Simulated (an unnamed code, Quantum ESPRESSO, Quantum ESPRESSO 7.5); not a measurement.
## Zr2CF2 MXene, 1 layer in a field-effect set-up

How rigid are the bands of Zr2CF2 MXene, 1 layer under field-effect doping?

Calculated with Quantum ESPRESSO 7.5; plane-wave DFT, LDA, GBRV ultrasoft pseudopotentials (geometry by the unnamed code with PAW datasets; geometry under PBE).

### Step 1. The starting structure

The cell holds 5 atoms: 2 F, 2 Zr and 1 C. Its edges and angles: a = 3.289 Å, b = 3.289 Å, c = 26.591 Å, α = 90.0°, β = 90.0°, γ = 120.0°. It derives from Zr2CF2. Vacuum lies along c.

### Step 2. Relaxation with the unnamed code

The geometry comes first, from a plane-wave PAW code, so that the later runs on this slab share one structure.

File input.yaml:

```yaml
crystal:
  lattice:
    - [3.289, 0.0, 0.0]
    - [-1.6445, 2.848357553, 0.0]
    - [0.0, 0.0, 26.5906824036]
  atoms:
    - { symbol: F, position: [0.3333333333, 0.6666666667, 0.4136787403] }
    - { symbol: Zr, position: [0.6666666667, 0.3333333333, 0.4511952437] }
    - { symbol: C, position: [0.0, 0.0, 0.5] }
    - { symbol: Zr, position: [0.3333333333, 0.6666666667, 0.5488047563] }
    - { symbol: F, position: [0.6666666667, 0.3333333333, 0.5863212597] }
kpoints:
  mp_grid: { grid: [12, 12, 1] }
hamiltonian:
  xc: pbe
scf:
  occupations: { method: fermi_dirac, width: 0.05 }
  convergence: { dr2_threshold: 1.0e-08 }
efield:
  axis: 3
  dipole_correction: true
  ramp_position: 0.97
  ramp_width: 0.04
relax:
  f_tol: 0.01
  cell: { fix: [c, alpha, beta] }
output:
  write_potential: true
  write_density: true
  volumetric_format: npy
```

On the command line:

```bash
$ dft run input.yaml --threads 4 --pin off --max-ram 8192MiB --backend cpu --events-out ev --progress --plain --runs-dir out
```

Numbers of over 12 decimals in the logs are rounded to 6 here.

Output:

```text
Warning: relax.cell: scf.convergence.dr2_threshold = 1e-8 eV is looser than the 5e-10 eV advised for a relaxation that steers and ends on the stress (1e-10 eV for each atom of the cell: 5). What an SCF threshold leaves in a stress goes as its square root, and in the free energy as the threshold itself, and one threshold admits the most on a small cell: [figures from the program's tests cut] Set scf.convergence.dr2_threshold to 5e-10 eV or tighter. The threshold is an SCF's pass mark: one that does not reach it within its budget of iterations ends unconverged, or closes short of it on a stop that the run arms, and scf.convergence.dr2_threshold's page says what that costs each kind of run
Engine: dft, aarch64-unknown-linux-gnu
Pseudopotentials: kind: paw
Pseudopotential: F, paw, valence charge 7, recommended cutoff 420 eV (normal), F.paw
Pseudopotential: Zr, paw, valence charge 12, recommended cutoff 420 eV (normal), Zr.paw
Pseudopotential: C, paw, valence charge 4, recommended cutoff 420 eV (normal), C.paw
Functional definition: PBE
  parameter kappa = 0.804
  parameter beta = 0.066725
  exchange = pbe_x(kappa = kappa, mu = beta*pi^2/3)
  correlation = pbe_c(beta = beta)
Crystal: 5 atoms, lattice volume = 249.108 Å³
Basis set: ecut = 420 eV, 4973 PW (Γ), exchange–correlation on 48×48×360 points (8 copies of the dense FFT grid, shifted against one another)
Bands: 26, of which v1, the nominal top of the filled ones, is band 21 counted from 1 (20 counted from 0)
Symmetry: 6 space group operations
k-points: 19 of 144 (time reversal used)
Non-local potential: F, projectors of the file, l = 0: 2, l = 1: 2, l = 2: 1
Non-local potential: Zr, projectors of the file, l = 0: 3, l = 1: 2, l = 2: 2, l = 3: 2
Non-local potential: C, projectors of the file, l = 0: 2, l = 1: 2, l = 2: 1
PAW form: soft (Blöchl's): semilocal exchange-correlation on the pseudo side does not see the compensation charge
PAW one-centre angular grid: F, 110 points (default); XC on 64 Gauss nodes
PAW one-centre angular grid: Zr, 590 points (default); XC on 64 Gauss nodes
PAW one-centre angular grid: C, 110 points (default); XC on 64 Gauss nodes
Initial density: superposition of atomic densities (neutral atoms: chi_scale 0, normalization atom), corrected by the library's trained network
Initial wavefunctions: pseudopotential atomic-orbital guess
Functional: x = pbe(κ = 0.804, μ = 0.219515), c = pbe(β = 0.066725)
SCF iter   1: F=—  HF=-10239.900533 eV  |F-HF|=—  |Δ(HF+E_count)|=         —  Δρ=3.58e-3  dr2=5.75e-2  ethr=1.77e-3  p=-0.000 e·Å  D=-2.11e-6 V/Å  ΔV_dip=0.00 eV  dr2_dipole=6.89e-8  V_vac-E_F(+/−)=2.15/2.15 eV  ⟨swp⟩=6.8  Hψ=2536  notcnv=0
efield: sawtooth ramp at fractional position 0.9700 (set: `efield.ramp_position`, or a place that a band, a saddle search or an elastic batch's reference lends), width 0.0400; the density the first Hamiltonian is built on has a dipole p = -0.000 e·Å; the dipole correction subtracts the counter field D = -2.11e-6 V/Å, which shifts the + side's vacuum level by +0.00 eV against the − side's; the planar-averaged density in the ramp window peaks in size at 1.7e-6 e/Å³
preconditioner: auto → LDOS  [metal: Δε(μ)=0.102 eV  Ē_g=8.892 eV  σ=0.050 eV  W_gap=0.46  n_scr=16 (ndim 8)  ℏωp=11.0 eV  f_vac=0.725  D(μ)=1.17/eV (n_scr^D=6)  β→1.0]
SCF iter   2: F=—  HF=-10239.900748 eV  |F-HF|=—  |Δ(HF+E_count)|=   2.15e-4  Δρ=3.86e-3  dr2=3.26e-2  ethr=1.37e-4  p=-0.000 e·Å  D=-1.07e-5 V/Å  ΔV_dip=0.00 eV  dr2_dipole=2.19e-7  V_vac-E_F(+/−)=1.31/1.31 eV  ⟨swp⟩=3.8  Hψ=1238  notcnv=0  defer=4
SCF iter   3: F=—  HF=-10239.891469 eV  |F-HF|=—  |Δ(HF+E_count)|=   9.28e-3  Δρ=1.04e-3  dr2=2.19e-3  ethr=7.76e-5  p=0.000 e·Å  D=1.12e-5 V/Å  ΔV_dip=-0.00 eV  dr2_dipole=1.08e-10  V_vac-E_F(+/−)=1.58/1.58 eV  ⟨swp⟩=3.0  Hψ=1062  notcnv=0  defer=4
SCF iter   4: F=—  HF=-10239.890930 eV  |F-HF|=—  |Δ(HF+E_count)|=   5.39e-4  Δρ=1.46e-4  dr2=1.15e-4  ethr=5.22e-6  p=0.000 e·Å  D=7.19e-6 V/Å  ΔV_dip=-0.00 eV  dr2_dipole=2.65e-9  V_vac-E_F(+/−)=1.52/1.52 eV  ⟨swp⟩=2.1  Hψ=736  notcnv=0  defer=4
SCF iter   5: F=—  HF=-10239.890920 eV  |F-HF|=—  |Δ(HF+E_count)|=   9.88e-6  Δρ=6.93e-5  dr2=1.62e-5  ethr=2.74e-7  p=0.000 e·Å  D=2.33e-6 V/Å  ΔV_dip=-0.00 eV  dr2_dipole=2.16e-11  V_vac-E_F(+/−)=1.50/1.50 eV  ⟨swp⟩=2.2  Hψ=888  notcnv=0  defer=4
SCF iter   6: F=—  HF=-10239.890830 eV  |F-HF|=—  |Δ(HF+E_count)|=   9.02e-5  Δρ=2.06e-5  dr2=7.24e-7  ethr=3.86e-8  p=0.000 e·Å  D=1.08e-6 V/Å  ΔV_dip=-0.00 eV  dr2_dipole=1.88e-12  V_vac-E_F(+/−)=1.50/1.50 eV  ⟨swp⟩=2.0  Hψ=707  notcnv=0  defer=4
SCF iter   7: F=—  HF=-10239.890727 eV  |F-HF|=—  |Δ(HF+E_count)|=   1.03e-4  Δρ=5.53e-6  dr2=5.28e-8  ethr=1.72e-9  p=0.000 e·Å  D=7.24e-7 V/Å  ΔV_dip=-0.00 eV  dr2_dipole=2.87e-14  V_vac-E_F(+/−)=1.50/1.50 eV  ⟨swp⟩=2.4  Hψ=885  notcnv=0  defer=4
SCF iter   8: F=-10239.890727 eV  HF=-10239.890727 eV  |F-HF|=5.23e-9  |Δ(HF+E_count)|=   1.74e-7  Δρ=8.85e-7  dr2=1.68e-9  ethr=2.38e-11  p=0.000 e·Å  D=5.30e-7 V/Å  ΔV_dip=-0.00 eV  dr2_dipole=1.10e-14  V_vac-E_F(+/−)=1.50/1.50 eV  ⟨swp⟩=10.1  Hψ=3523  notcnv=0
SCF 1 converged in 8 iterations: F = -10239.890727 eV  dr2 = 1.68e-9
  greatest PAW one-centre occupation: 0.996 electrons in one spin orbital (limit 2), on the Zr atom at site 3 (counted from 0), in its partial waves of l = 0
relax step   1: F+E_penalty+E_count = -10239.89072698 eV  Δ(F+E_penalty+E_count) = +0.000e0 eV  max|allowed force component| = 4.135e0 eV/Å  Δτ_max = 0.0000 Å  P = +3.643 GPa  Ω = 249.108 Å³  fix = [c, alpha, beta]  reactions: c +2.820 GPa  (8 SCF iters, accepted)
Crystal: 5 atoms, lattice volume = 250.011 Å³
Basis set: ecut = 420 eV, 4997 PW (Γ), exchange–correlation on 48×48×360 points (8 copies of the dense FFT grid, shifted against one another)
Initial density: handed on by an earlier stage of this run
Initial wavefunctions: those handed on with the density
iter 1 solved again at ethr=1.74e-3 eV; its pass at ethr=3.10e-3 eV (dr2=7.31e-1 eV) is discarded
SCF iter   1: F=—  HF=-10241.248364 eV  |F-HF|=—  |Δ(HF+E_count)|=         —  Δρ=1.27e-2  dr2=7.41e-1  ethr=1.74e-3  p=0.000 e·Å  D=3.97e-7 V/Å  ΔV_dip=-0.00 eV  dr2_dipole=8.46e-12  V_vac-E_F(+/−)=2.19/2.19 eV  ⟨swp⟩=1.0  Hψ=3160  notcnv=0
[...]
SCF iter   9: F=-10240.989066 eV  HF=-10240.989066 eV  |F-HF|=3.27e-8  |Δ(HF+E_count)|=   1.02e-7  Δρ=7.94e-7  dr2=1.43e-9  ethr=2.38e-11  p=0.000 e·Å  D=1.07e-6 V/Å  ΔV_dip=-0.00 eV  dr2_dipole=2.17e-14  V_vac-E_F(+/−)=4.29/4.29 eV  ⟨swp⟩=9.3  Hψ=3445  notcnv=0
SCF 3 converged in 9 iterations: F = -10240.989066 eV  dr2 = 1.43e-9
relax step   3: F+E_penalty+E_count = -10240.98906593 eV  Δ(F+E_penalty+E_count) = -2.235e-2 eV  max|allowed force component| = 3.847e-1 eV/Å  Δτ_max = 0.1955 Å  P = -0.204 GPa  Ω = 242.015 Å³  energy of the carried Pulay correction = +4.990e-3 eV  fix = [c, alpha, beta]  reactions: c -2.005 GPa  (9 SCF iters, accepted)
[...]
relax step   4: F+E_penalty+E_count = -10241.07790118 eV  Δ(F+E_penalty+E_count) = -8.884e-2 eV  max|allowed force component| = 2.806e-1 eV/Å  Δτ_max = 0.1128 Å  P = +0.034 GPa  Ω = 249.729 Å³  energy of the carried Pulay correction = -4.302e-4 eV  fix = [c, alpha, beta]  reactions: c -0.271 GPa  (8 SCF iters, accepted)
[...]
relax step   5: F+E_penalty+E_count = -10241.07998956 eV  Δ(F+E_penalty+E_count) = -2.088e-3 eV  max|allowed force component| = 6.310e-2 eV/Å  Δτ_max = 0.0159 Å  P = -0.067 GPa  Ω = 251.930 Å³  energy of the carried Pulay correction = -1.946e-3 eV  fix = [c, alpha, beta]  reactions: c +0.012 GPa  (7 SCF iters, accepted)
[...]
relax step   6: F+E_penalty+E_count = -10241.08079120 eV  Δ(F+E_penalty+E_count) = -8.016e-4 eV  max|allowed force component| = 8.107e-4 eV/Å  Δτ_max = 0.0031 Å  P = -0.011 GPa  Ω = 251.309 Å³  energy of the carried Pulay correction = -1.520e-3 eV  fix = [c, alpha, beta]  reactions: c -0.019 GPa  (6 SCF iters, accepted)
Initial wavefunctions: pseudopotential atomic-orbital guess (no wavefunctions were taken with the density)
iter 1 solved again at ethr=1.35e-8 eV; its pass at ethr=3.10e-3 eV (dr2=5.67e-6 eV) is discarded
SCF iter   1: F=—  HF=-10241.082434 eV  |F-HF|=—  |Δ(HF+E_count)|=         —  Δρ=4.43e-5  dr2=6.42e-7  ethr=1.35e-8  p=0.000 e·Å  D=1.30e-7 V/Å  ΔV_dip=-0.00 eV  dr2_dipole=2.31e-13  V_vac-E_F(+/−)=3.98/3.98 eV  ⟨swp⟩=4.7  Hψ=4325  notcnv=0
efield: sawtooth ramp at fractional position 0.9700 (set: `efield.ramp_position`, or a place that a band, a saddle search or an elastic batch's reference lends), width 0.0400; the density the first Hamiltonian is built on has a dipole p = 0.000 e·Å; the dipole correction subtracts the counter field D = 1.30e-7 V/Å, which shifts the + side's vacuum level by -0.00 eV against the − side's; the planar-averaged density in the ramp window peaks in size at 9.2e-7 e/Å³
preconditioner: auto → LDOS  [metal: Δε(μ)=0.048 eV  Ē_g=8.224 eV  σ=0.050 eV  W_gap=0.23  n_scr=16 (ndim 8)  ℏωp=11.0 eV  f_vac=0.718  D(μ)=1.42/eV (n_scr^D=8)  β→1.0]
SCF iter   2: F=—  HF=-10241.082472 eV  |F-HF|=—  |Δ(HF+E_count)|=   3.84e-5  Δρ=2.28e-5  dr2=6.87e-7  ethr=1.53e-9  p=0.000 e·Å  D=1.79e-7 V/Å  ΔV_dip=-0.00 eV  dr2_dipole=2.37e-13  V_vac-E_F(+/−)=3.98/3.98 eV  ⟨swp⟩=3.1  Hψ=941  notcnv=0
SCF iter   3: F=—  HF=-10241.082470 eV  |F-HF|=—  |Δ(HF+E_count)|=   1.69e-6  Δρ=5.68e-6  dr2=4.38e-8  ethr=1.53e-9  p=0.000 e·Å  D=1.13e-7 V/Å  ΔV_dip=-0.00 eV  dr2_dipole=2.45e-14  V_vac-E_F(+/−)=3.98/3.98 eV  ⟨swp⟩=2.0  Hψ=740  notcnv=0
SCF iter   4: F=-10241.082472 eV  HF=-10241.082472 eV  |F-HF|=1.70e-7  |Δ(HF+E_count)|=   1.39e-6  Δρ=8.59e-7  dr2=1.01e-9  ethr=2.38e-11  p=0.000 e·Å  D=9.33e-8 V/Å  ΔV_dip=-0.00 eV  dr2_dipole=1.79e-17  V_vac-E_F(+/−)=3.98/3.98 eV  ⟨swp⟩=10.7  Hψ=4092  notcnv=0
SCF 7 converged in 4 iterations: F = -10241.082472 eV  dr2 = 1.01e-9
relax step   7: F+E_penalty+E_count = -10241.08247183 eV  Δ(F+E_penalty+E_count) = -1.681e-3 eV  max|allowed force component| = 1.078e-3 eV/Å  Δτ_max = 0.0000 Å  P = +0.010 GPa  Ω = 251.309 Å³  fix = [c, alpha, beta]  reactions: c +0.001 GPa  stress off target by 1.50e-2 GPa on what of the cell is left free  SCF on the basis re-selected at this cell (its energy is not comparable with the rows above)  (4 SCF iters)
basis re-selected at this cell: Δ(F+E_penalty+E_count) = -1.681e-3 eV, ΔP = +0.021 GPa vs the last step (what re-selecting the basis moved, of the pressure what is left beyond the Pulay correction that the steps carried, after the strain that the cell walked since its last selection, with what the two solves' SCF thresholds leave and, on support functions, any second-order correction that the steps lacked; it is no m [...]
WARN: The output density's exchange-correlation potential varies sharply where the density is thin. Do not read a vacuum level from v_tot or v_xc, or from such a field of the output density. On a cell that repeats whose density bears no net charge and no dipole along the vacuum's axis use v_es (v_loc + v_h of the components); under efield.dipole_correction with no amplitude use v_es + v_field, which holds any externa [...]
SCF converged after 4 iterations
Free energy (F): -10241.082472 eV
Harris-Foulkes:  -10241.082472 eV  (|F-HF|=1.70e-7)
Internal energy: -10241.070684 eV  (E = F + TS)
E sigma→0 (E₀):  -10241.076578 eV
Entropy (-TS):   -0.011788 eV (-2.358 meV/atom)
Fermi energy:    0.539562 eV
Dipole field:    D = 0.000000 V/Å  (p = 0.000000 e·Å, saw-weighted, corrected)
Work function:   Φ+ = 3.9823 eV   Φ− = 3.9823 eV
Levels:          The Fermi level and band energies are counted from a zero that moves with the ramp; work functions are not
--- Per-component energies (eV) ---
  E_band       = -737.431783
  E_kinetic    = 1172.152056
  E_local      = -46177.719605  (includes V_loc(G=0)·N_el)
  E_nonlocal   = 330.861575
  E_hartree    = 22442.448791
  E_xc         = -534.147062
  E_vxc        = -650.193365  (∫ρ·V_xc dr)
  E_paw        = -6406.820178  (= ΣΔE_a)
  E_vpaw       = -297.433676  (= ΣTr[D̂ρ^β])
  E_aug_tail   = 0.004132  (compensation charges beyond the density's cutoff)
  E_efield     = 0.000000  (sawtooth field / dipole correction)
  E_vefield    = -0.000001  (∫n·V_field dr)
  E_ewald      = 18932.149607
  E_smearing   = -0.011788  (= −TS)
  E_closure    = 0.000000  (closes the sum)
  Σ components = -10241.082472   (vs F -10241.082472, Δ=0.00e0)
--- Forces (eV/Å), atoms counted from 1 ---
  atom   1  F      0.00000000     0.00000000    -0.00107781
  atom   2  Zr     0.00000000     0.00000000     0.00103513
  atom   3  C     -0.00000000     0.00000000    -0.00000011
  atom   4  Zr     0.00000000     0.00000000    -0.00103512
  atom   5  F      0.00000000    -0.00000000     0.00107795
  max |Σ_I F_I| component: 3.40e-8 eV/Å
--- Stress (GPa, compression-positive) ---
        0.015018       0.000000      -0.000000
        0.000000       0.015018       0.000000
       -0.000000       0.000000       0.001205
  P = ⅓ Tr σ = 0.0104 GPa (0.104 kbar)
--- Band table (eV; the first three rows and the last of 19) ---
  k-point 0: bands = [... 17 lower, -3.7160, -2.5227, -2.5227, 0.7045, 0.7045, 0.9909, 2.4014, 2.7713, ... 1 higher]
  k-point 1: bands = [... 17 lower, -3.6467, -2.7095, -2.5387, 0.4589, 0.8501, 1.0506, 2.5557, 2.6799, ... 1 higher]
  k-point 2: bands = [... 17 lower, -3.4870, -3.0931, -2.5644, -0.0840, 1.2658, 1.2659, 2.5384, 2.6213, ... 1 higher]
  k-point 18: bands = [... 17 lower, -3.5367, -3.5367, -2.8150, 0.9558, 1.7378, 1.7378, 3.1514, 3.6021, ... 1 higher]
--- Relaxed structure (6 steps of the walk, 6 accepted, 1 SCFs on fresh bases) ---
  F+E_penalty+E_count = -10241.08247183 eV   max|allowed force component| = 1.078e-3 eV/Å   (the final SCF, on the basis selected at the relaxed cell)
  cell:  # Å, volume = 251.3092 Å³
    - [3.303499, 5.365560090756352e-19, 0]
    - [-1.651749, 2.860914, 0]
    - [0, 0, 26.5906824036]
  atoms:
    - { symbol: F, position: [0.333333, 0.666667, 0.403620] }
    - { symbol: Zr, position: [0.666667, 0.333333, 0.453705] }
    - { symbol: C, position: [0, 0, 0.500000] }
    - { symbol: Zr, position: [0.333333, 0.666667, 0.546295] }
    - { symbol: F, position: [0.666667, 0.333333, 0.596380] }
```

Wall time 21 s (4 threads of Arm Neoverse V2, shared host); peak memory 0.56 GiB.

The steps of the relaxation:

| step | energy less that of the first step (eV) | largest force component (eV/Å) | pressure (GPa) | volume (Å³) |
| --- | --- | --- | --- | --- |
| 1 | 0.0000 | 4.1347 | 3.64 | 249.11 |
| 2 | -1.0760 | 1.5687 | 1.92 | 250.01 |
| 3 | -1.0983 | 0.3847 | -0.20 | 242.02 |
| 4 | -1.1872 | 0.2806 | 0.03 | 249.73 |
| 5 | -1.1893 | 0.0631 | -0.07 | 251.93 |
| 6 | -1.1901 | 0.0008 | -0.01 | 251.31 |
| 7* | -1.1917 | 0.0011 | 0.01 | 251.31 |

Relaxation steps marked * repeat the geometry before them on a plane-wave basis chosen anew for their cell, so energy and pressure can jump there.

Forces are held to the 6 operations that the run works with; a distortion that breaks them can't arise in this run.

| cell as run | before | after | change |
| --- | --- | --- | --- |
| a (Å) | 3.289 | 3.303 | +0.4 % |
| b (Å) | 3.289 | 3.303 | +0.4 % |

The atoms that moved most (Å, along periodic axes as changes of fractional coordinates times the final cell, across vacuum about the mean position):

| atom | dx | dy | dz | length |
| --- | --- | --- | --- | --- |
| F5 | 0.000 | 0.000 | 0.267 | 0.267 |
| F1 | 0.000 | 0.000 | -0.267 | 0.267 |
| Zr4 | 0.000 | 0.000 | -0.067 | 0.067 |
| Zr2 | 0.000 | 0.000 | 0.067 | 0.067 |

The relaxed structure:

```xyz
5
Lattice="3.3035 0.0000 0.0000 -1.6517 2.8609 0.0000 0.0000 0.0000 26.5907" Properties=species:S:1:pos:R:3
F     0.0000    1.9073   10.7325
Zr    1.6517    0.9536   12.0643
C     0.0000    0.0000   13.2953
Zr    0.0000    1.9073   14.5264
F     1.6517    0.9536   15.8581
```

Read from the output:

```
free energy                     : -10241.0825 eV
energy at zero smearing         : -10241.0766 eV
smearing term TS                : 0.01179 eV
Fermi energy                    : 0.5396 eV
symmetry operations             : 6
work function of the upper face : 3.982 eV
work function of the lower face : 3.982 eV
dipole along the normal         : 1.23e-7 e·Å
```

(Continued in part 2 of 8.)

[Logs are printed without paths, hosts, clocks, repeated set-up lines and the standing remarks that a program may print on its own settings, such as how far it seeks lower states.]

[Hosts, paths, dates, database ids (printed as entryN), source tags and the programs' standing remarks are cut or masked in the printed files.]

[Maps of the electrostatic potential energy from the unnamed code leave out the sawtooth potential of an applied field or a dipole correction, so their vacuum need not be flat; planar profiles and work functions include it.]
